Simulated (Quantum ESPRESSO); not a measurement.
# FeCo (c/a = 1.100): magnetocrystalline anisotropy

Which axis do the moments of FeCo (c/a = 1.100) prefer, and by how much?

Calculated with Quantum ESPRESSO 7.5; PBE; plane waves with PseudoDojo 0.4.1 SR PBE standard potentials, then spin–orbit coupling on the fully relativistic files of the same set.

### Step 1. The starting structure

Symmetry: P4/mmm, No. 123, tetragonal system. Conventional cell: a = 2.768 Å, b = 2.768 Å, c = 3.044 Å, α = 90.00°, β = 90.00°, γ = 90.00°. Fe has 8 Co at 2.48 Å and 4 Fe at 2.77 Å nearest. Co has 8 Fe at 2.48 Å and 4 Co at 2.77 Å nearest. Farther neighbours are not listed.

The lattice constants were typed from memory of published values and not checked against a source; the cell is strained from them at fixed volume.

### Step 2. Collinear run on scalar-relativistic files

pw.in reads:

```
&CONTROL
  calculation = 'scf'
  prefix = 'pwscf'
  outdir = './tmp'
  pseudo_dir = './pseudo'
  disk_io = 'low'
/
&SYSTEM
  ibrav = 0
  celldm(1) = 8
  nat = 2
  ntyp = 2
  ecutwfc = 82
  nbnd = 26
  occupations = 'smearing'
  smearing = 'fd'
  degauss = 0.00367493
  nspin = 2
  starting_magnetization(1) = 0.175
  starting_magnetization(2) = 0.1176
/
&ELECTRONS
  conv_thr = 4d-11
  electron_maxstep = 150
  mixing_beta = 0.3
/
ATOMIC_SPECIES
Fe     55.8450 Fe.upf
Co     58.9332 Co.upf
CELL_PARAMETERS alat
   0.6537649257602    0.0000000000000    0.0000000000000
   0.0000000000000    0.6537649257602    0.0000000000000
   0.0000000000000    0.0000000000000    0.7191414183362
ATOMIC_POSITIONS crystal
Fe      0.0000000000    0.0000000000    0.0000000000
Co      0.5000000000    0.5000000000    0.5000000000
K_POINTS automatic
10 10 10 0 0 0
```

On the command line:

```bash
> OMP_NUM_THREADS=1 mpirun -n 4 pw.x -nk 4 -in pw.in > pw.out
```

Output:

```text
Program PWSCF v.7.5 starts

     Message from routine setup:
     using ibrav=0 with symmetry is DISCOURAGED, use correct ibrav instead

     K-points division:     npool     =       4
     Subspace diagonalization in iterative solution of the eigenvalue problem:

     G-vector sticks info
     --------------------
     sticks:   dense  smooth     PW     G-vecs:    dense   smooth      PW
     Sum         717     717    221                15821    15821    2711

     Using Slab Decomposition

     bravais-lattice index     =            0
     lattice parameter (alat)  =       8.0000  a.u.
     unit-cell volume          =     157.3720 (a.u.)^3
     number of atoms/cell      =            2
     number of atomic types    =            2
     number of electrons       =        33.00
     number of Kohn-Sham states=           26
     kinetic-energy cutoff     =      82.0000  Ry
     charge density cutoff     =     328.0000  Ry
     scf convergence threshold =      4.0E-11
     mixing beta               =       0.3000
     number of iterations used =            8  plain     mixing
     Exchange-correlation= PBE
                           (   1   4   3   4   0   0   0)

     celldm(1)=   8.000000  celldm(2)=   0.000000  celldm(3)=   0.000000
     celldm(4)=   0.000000  celldm(5)=   0.000000  celldm(6)=   0.000000

     crystal axes: (cart. coord. in units of alat)
               a(1) = (   0.653765   0.000000   0.000000 )
               a(2) = (   0.000000   0.653765   0.000000 )
               a(3) = (   0.000000   0.000000   0.719141 )

     reciprocal axes: (cart. coord. in units 2 pi/alat)
               b(1) = (  1.529602  0.000000  0.000000 )
               b(2) = (  0.000000  1.529602  0.000000 )
               b(3) = (  0.000000  0.000000  1.390547 )

     PseudoPot. # 1 for Fe read from file:
     Fe.upf
     Pseudo is Norm-conserving + core correction, Zval = 16.0
     Generated using ONCVPSP code by D. R. Hamann
     Using radial grid of 1426 points,  6 beta functions with:
                l(1) =   0
                l(2) =   0
                l(3) =   1
                l(4) =   1
                l(5) =   2
                l(6) =   2

     PseudoPot. # 2 for Co read from file:
     Co.upf
     Pseudo is Norm-conserving + core correction, Zval = 17.0
     Generated using ONCVPSP code by D. R. Hamann
     Using radial grid of 1388 points,  6 beta functions with:
                l(1) =   0
                l(2) =   0
                l(3) =   1
                l(4) =   1
                l(5) =   2
                l(6) =   2

     atomic species   valence    mass     pseudopotential
     Fe               16.00    55.84500     Fe( 1.00)
     Co               17.00    58.93320     Co( 1.00)

     Starting magnetic structure
     atomic species   magnetization
     Fe              0.175
     Co              0.118

     16 Sym. Ops., with inversion, found

   Cartesian axes

     site n.     atom                  positions (alat units)
         1        Fe     tau(   1) = (   0.0000000   0.0000000   0.0000000  )
         2        Co     tau(   2) = (   0.3268825   0.3268825   0.3595707  )

     number of k points=   126  Fermi-Dirac smearing, width (Ry)=  0.0037

     Number of k-points >= 100: set verbosity='high' to print them.

     Dense  grid:    15821 G-vectors     FFT dimensions: (  32,  32,  36)

     Generating pointlists ...
     new r_m :   0.2416 (alat units)  1.9327 (a.u.) for type    1
     new r_m :   0.2416 (alat units)  1.9327 (a.u.) for type    2

     Initial potential from superposition of free atoms

     starting charge      32.9993, renormalised to      33.0000
     Starting wfcs are   20 randomized atomic wfcs +    6 random wfcs

     Self-consistent Calculation

     iteration #  1     ecut=    82.00 Ry     beta= 0.30
     Davidson diagonalization with overlap
     ethr =  1.00E-02,  avg # of iterations =  3.6

     Threshold (ethr) on eigenvalues was too large:
     Diagonalizing with lowered threshold

     Davidson diagonalization with overlap
     ethr =  4.62E-04,  avg # of iterations =  1.1

     total energy              =    -556.69366391 Ry
     estimated scf accuracy    <       0.15232283 Ry

     total magnetization       =     4.43 Bohr mag/cell
     absolute magnetization    =     4.47 Bohr mag/cell

     iteration #  2     ecut=    82.00 Ry     beta= 0.30
     Davidson diagonalization with overlap
     ethr =  4.62E-04,  avg # of iterations =  1.5

     total energy              =    -556.62704782 Ry
     estimated scf accuracy    <       2.24915889 Ry

     total magnetization       =     4.40 Bohr mag/cell
     absolute magnetization    =     4.46 Bohr mag/cell

     iteration #  3     ecut=    82.00 Ry     beta= 0.30
     Davidson diagonalization with overlap
     ethr =  4.62E-04,  avg # of iterations =  1.2

     total energy              =    -556.75103605 Ry
     estimated scf accuracy    <       0.02531188 Ry

     total magnetization       =     4.45 Bohr mag/cell
     absolute magnetization    =     4.54 Bohr mag/cell

     [... further iterations left out ...]

     iteration # 12     ecut=    82.00 Ry     beta= 0.30
     Davidson diagonalization with overlap
     ethr =  8.19E-11,  avg # of iterations =  2.0

     total energy              =    -556.75993391 Ry
     estimated scf accuracy    <          1.4E-09 Ry

     total magnetization       =     4.57 Bohr mag/cell
     absolute magnetization    =     4.88 Bohr mag/cell

     iteration # 13     ecut=    82.00 Ry     beta= 0.30
     Davidson diagonalization with overlap
     ethr =  4.33E-12,  avg # of iterations =  2.0

     total energy              =    -556.75993391 Ry
     estimated scf accuracy    <          4.9E-10 Ry

     total magnetization       =     4.57 Bohr mag/cell
     absolute magnetization    =     4.88 Bohr mag/cell

     iteration # 14     ecut=    82.00 Ry     beta= 0.30
     Davidson diagonalization with overlap
     ethr =  1.48E-12,  avg # of iterations =  2.0

     total energy              =    -556.75993391 Ry
     estimated scf accuracy    <          6.2E-11 Ry

     total magnetization       =     4.57 Bohr mag/cell
     absolute magnetization    =     4.88 Bohr mag/cell

     iteration # 15     ecut=    82.00 Ry     beta= 0.30
     Davidson diagonalization with overlap
     ethr =  1.88E-13,  avg # of iterations =  1.1

     Magnetic moment per site  (integrated on atomic sphere of radius R)
     atom   1 (R=0.242)  charge= 14.3586  magn=  2.8806
     atom   2 (R=0.242)  charge= 15.5584  magn=  1.8144

     End of self-consistent calculation

     Number of k-points >= 100: set verbosity='high' to print the bands.

     the Fermi energy is    18.3139 ev

!    total energy              =    -556.75993391 Ry
     estimated scf accuracy    <          6.0E-12 Ry
     smearing contrib. (-TS)   =      -0.00090127 Ry
     internal energy E=F+TS    =    -556.75903265 Ry

     The total energy is F=E-TS. E is the sum of the following terms:
     one-electron contribution =    -238.14398438 Ry
     hartree contribution      =     140.22386793 Ry
     xc contribution           =     -91.65832660 Ry
     ewald contribution        =    -367.18058960 Ry

     total magnetization       =     4.57 Bohr mag/cell
     absolute magnetization    =     4.88 Bohr mag/cell

     convergence has been achieved in  15 iterations

=------------------------------------------------------------------------------=
   JOB DONE.
=------------------------------------------------------------------------------=
```

The job ended after 57 s (4 MPI ranks of Arm Neoverse V1, shared host; peak memory 0.42 GiB; 3.8 min of CPU time).

Spin moment in the atom's sphere by atom:

| atom | spin moment in the atom's sphere (μB) |
| --- | --- |
| Fe1 | 2.88 |
| Co2 | 1.81 |

This step gave:

```yaml
smearing_term_ts: 0.01226 eV
magnetization: 4.568 μB
absolute_magnetization: 4.877 μB
final_state: ferromagnetic
```

### Step 3. One pass along [001] on 10×10×10

Each pass runs in a folder of its own that holds a copy of a collinear save from that input. The collinear spin density is turned to the axis, and its potential is diagonalised once with spin–orbit coupling on fully relativistic PseudoDojo files; the sums over occupied states, with the smearing term, are then compared.

pass.in reads:

```
&CONTROL
  calculation = 'nscf'
  prefix = 'pwscf'
  outdir = './tmp'
  pseudo_dir = './pseudo_fr'
  disk_io = 'nowf'
/
&SYSTEM
  ibrav = 0
  celldm(1) = 8
  nat = 2
  ntyp = 2
  ecutwfc = 82
  nbnd = 48
  occupations = 'smearing'
  smearing = 'fd'
  degauss = 0.00367493
  noncolin = .true.
  lspinorb = .true.
  lforcet = .true.
  starting_magnetization(1) = 0.175
  angle1(1) = 0
  angle2(1) = 0
  starting_magnetization(2) = 0.1176
  angle1(2) = 0
  angle2(2) = 0
/
&ELECTRONS
  conv_thr = 4d-11
  electron_maxstep = 150
  mixing_beta = 0.3
  startingpot = 'file'
  startingwfc = 'random'
  diago_thr_init = 1d-09
  diago_full_acc = .true.
/
ATOMIC_SPECIES
Fe     55.8450 Fe.upf
Co     58.9332 Co.upf
CELL_PARAMETERS alat
   0.6537649257602    0.0000000000000    0.0000000000000
   0.0000000000000    0.6537649257602    0.0000000000000
   0.0000000000000    0.0000000000000    0.7191414183362
ATOMIC_POSITIONS crystal
Fe      0.0000000000    0.0000000000    0.0000000000
Co      0.5000000000    0.5000000000    0.5000000000
K_POINTS automatic
10 10 10 0 0 0
```

On the command line:

```bash
> OMP_NUM_THREADS=1 mpirun -n 4 pw.x -nk 4 -in pass.in > pass.out
```

Output:

```text
[banner, memory and clock lines left out]
Program PWSCF v.7.5 starts

     Fixed quantization axis for GGA:     0.000000    0.000000    1.000000
     Message from routine setup:
     using ibrav=0 with symmetry is DISCOURAGED, use correct ibrav instead

     bravais-lattice index     =            0
     lattice parameter (alat)  =       8.0000  a.u.
     unit-cell volume          =     157.3720 (a.u.)^3
     number of atoms/cell      =            2
     number of atomic types    =            2
     number of electrons       =        33.00
     number of Kohn-Sham states=           48
     kinetic-energy cutoff     =      82.0000  Ry
     charge density cutoff     =     328.0000  Ry
     Exchange-correlation= PBE
                           (   1   4   3   4   0   0   0)
     Noncollinear calculation with spin-orbit

     [... lines left out ...]
     PseudoPot. # 1 for Fe read from file:
     Fe.upf
     Pseudo is Norm-conserving + core correction, Zval = 16.0

     PseudoPot. # 2 for Co read from file:
     Co.upf
     Pseudo is Norm-conserving + core correction, Zval = 17.0

     atomic species   valence    mass     pseudopotential
     Fe               16.00    55.84500     Fe( 1.00)
     Co               17.00    58.93320     Co( 1.00)

     16 Sym. Ops., with inversion, found

   Cartesian axes

     site n.     atom                  positions (alat units)
         1        Fe     tau(   1) = (   0.0000000   0.0000000   0.0000000  )
         2        Co     tau(   2) = (   0.3268825   0.3268825   0.3595707  )

     number of k points=   126  Fermi-Dirac smearing, width (Ry)=  0.0037

     Number of k-points >= 100: set verbosity='high' to print them.

     Dense  grid:    15821 G-vectors     FFT dimensions: (  32,  32,  36)

     Generating pointlists ...
     new r_m :   0.2416 (alat units)  1.9327 (a.u.) for type    1
     new r_m :   0.2416 (alat units)  1.9327 (a.u.) for type    2
     Message from routine read_rhog:
     some spin components not found

 -----------
Spin angles Theta, Phi (degree) =   0.0000  0.0000
 -----------

     The potential is recalculated from file :
     [... lines left out ...]
     Starting wfcs are random

     Band Structure Calculation
     Davidson diagonalization with overlap

     ethr =  1.00E-09,  avg # of iterations = 28.1

     End of band structure calculation

     Number of k-points >= 100: set verbosity='high' to print the bands.

     the Fermi energy is    18.3325 ev
     (compare with:    18.3139 eV, computed in scf)
```

The job ended after 71 s (4 MPI ranks; peak memory 0.27 GiB).

### Step 4. One pass along [100] on 10×10×10

Changes to pass.in since step 3:

```diff
@@ -21,6 +21,6 @@
   starting_magnetization(1) = 0.175
-  angle1(1) = 0
+  angle1(1) = 90
   angle2(1) = 0
   starting_magnetization(2) = 0.1176
-  angle1(2) = 0
+  angle1(2) = 90
   angle2(2) = 0
```

Output:

```text
     [... lines left out ...]
Program PWSCF v.7.5 starts
     [... lines left out ...]
     number of atoms/cell      =            2
     [... lines left out ...]
     number of electrons       =        33.00
     number of Kohn-Sham states=           48
     kinetic-energy cutoff     =      82.0000  Ry
     charge density cutoff     =     328.0000  Ry
     [... lines left out ...]
     Noncollinear calculation with spin-orbit
     [... lines left out ...]
      8 Sym. Ops., with inversion, found
     [... lines left out ...]
     number of k points=   216  Fermi-Dirac smearing, width (Ry)=  0.0037
     [... lines left out ...]
Spin angles Theta, Phi (degree) =  90.0000  0.0000
     [... lines left out ...]
     the Fermi energy is    18.3323 ev
     (compare with:    18.3139 eV, computed in scf)
```

It took 2.1 min on 4 MPI ranks; peak memory 0.28 GiB.

### Step 5. One pass along [001] on 14×14×14

Changes to pass.in since step 4:

```diff
@@ -21,6 +21,6 @@
   starting_magnetization(1) = 0.175
-  angle1(1) = 90
+  angle1(1) = 0
   angle2(1) = 0
   starting_magnetization(2) = 0.1176
-  angle1(2) = 90
+  angle1(2) = 0
   angle2(2) = 0
@@ -47,2 +47,2 @@
 K_POINTS automatic
-10 10 10 0 0 0
+14 14 14 0 0 0
```

Output:

```text
     [... lines left out ...]
Program PWSCF v.7.5 starts
     [... lines left out ...]
     number of atoms/cell      =            2
     [... lines left out ...]
     number of electrons       =        33.00
     number of Kohn-Sham states=           48
     kinetic-energy cutoff     =      82.0000  Ry
     charge density cutoff     =     328.0000  Ry
     [... lines left out ...]
     Noncollinear calculation with spin-orbit
     [... lines left out ...]
     16 Sym. Ops., with inversion, found
     [... lines left out ...]
     number of k points=   288  Fermi-Dirac smearing, width (Ry)=  0.0037
     [... lines left out ...]
Spin angles Theta, Phi (degree) =   0.0000  0.0000
     [... lines left out ...]
     the Fermi energy is    18.3372 ev
     (compare with:    18.3139 eV, computed in scf)
```

It took 2.7 min on 4 MPI ranks; peak memory 0.27 GiB; 11 min of CPU time.

### Step 6. One pass along [100] on 14×14×14

Changes to pass.in since step 5:

```diff
@@ -21,6 +21,6 @@
   starting_magnetization(1) = 0.175
-  angle1(1) = 0
+  angle1(1) = 90
   angle2(1) = 0
   starting_magnetization(2) = 0.1176
-  angle1(2) = 0
+  angle1(2) = 90
   angle2(2) = 0
```

Output:

```text
     [... lines left out ...]
Program PWSCF v.7.5 starts
     [... lines left out ...]
     number of atoms/cell      =            2
     [... lines left out ...]
     number of electrons       =        33.00
     number of Kohn-Sham states=           48
     kinetic-energy cutoff     =      82.0000  Ry
     charge density cutoff     =     328.0000  Ry
     [... lines left out ...]
     Noncollinear calculation with spin-orbit
     [... lines left out ...]
      8 Sym. Ops., with inversion, found
     [... lines left out ...]
     number of k points=   512  Fermi-Dirac smearing, width (Ry)=  0.0037
     [... lines left out ...]
Spin angles Theta, Phi (degree) =  90.0000  0.0000
     [... lines left out ...]
     the Fermi energy is    18.3371 ev
     (compare with:    18.3139 eV, computed in scf)
```

Wall time 4.8 min (4 MPI ranks); peak memory 0.27 GiB; 19 min of CPU time.

### Step 7. The smearing term

The sum of energies times occupations is what pw.x prints as eband (for fewer than 100 k points). With Fermi–Dirac smearing the quantity to compare holds −TS as well, computed here from the energies and weights in the run's XML file (meV a cell, from the first axis, mesh 14×14×14):

| axis | plain sum | −TS | free energy |
| --- | --- | --- | --- |
| [001] | 0.0000 | 0.0000 | 0.0000 |
| [100] | 0.2196 | -0.0184 | 0.2012 |

### Step 8. Anisotropy

A pass yields neither state nor moment: for the force theorem these columns are the collinear run's. Anisotropy, by row:

| way | mesh | axis | state | energy less the first axis' (meV a primitive cell) | largest spin moment (μB) | CPU time (s) |
| --- | --- | --- | --- | --- | --- | --- |
| force theorem | 10x10x10 | [001] | ferromagnetic | 0 | 2.881 | 283.2 |
| force theorem | 10x10x10 | [100] | ferromagnetic | 0.195 | 2.881 | 490.7 |
| force theorem | 14x14x14 | [001] | ferromagnetic | 0 | 2.881 | 653.2 |
| force theorem | 14x14x14 | [100] | ferromagnetic | 0.2012 | 2.881 | 1150 |

### Step 9. What came out

| Item | Value |
| --- | --- |
| state | ferromagnetic |
| largest spin moment | 2.88 μB |
| easy axis of those tried, on this mesh | [001] |
| energy along [100] less [001] (force theorem) | 0.201 meV a primitive cell, 1.4 MJ/m³ |

What this shows: On 14×14×14, leaving out the smearing term would shift a difference by 0.018 meV, against 0.20 meV for the largest. On this mesh the moments prefer [001] among the axes tried. By the force theorem the difference for the second axis goes 0.20 meV on 10×10×10 and 0.20 meV on 14×14×14, settled within a tenth between the last two meshes. Shape anisotropy is not included. The moments were started parallel in the primitive cell; if the crystal orders otherwise, its anisotropy is another. The cutoff lies under the 96 Ry that these files are usually run at.

[Logs and program files are shortened in this print: banners, set-up blocks, solver, clock and traceback lines can be left out without a mark of their own.]

[Logs are printed without paths, hosts, clocks, repeated set-up lines and the standing remarks that a program may print on its own settings, such as how far it seeks lower states.]

[Hosts, paths, dates, database ids (printed as entryN), source tags and the programs' standing remarks are cut or masked in the printed files.]

[Where a cell is said to come from a database of computed structures, the database is the Materials Project.]
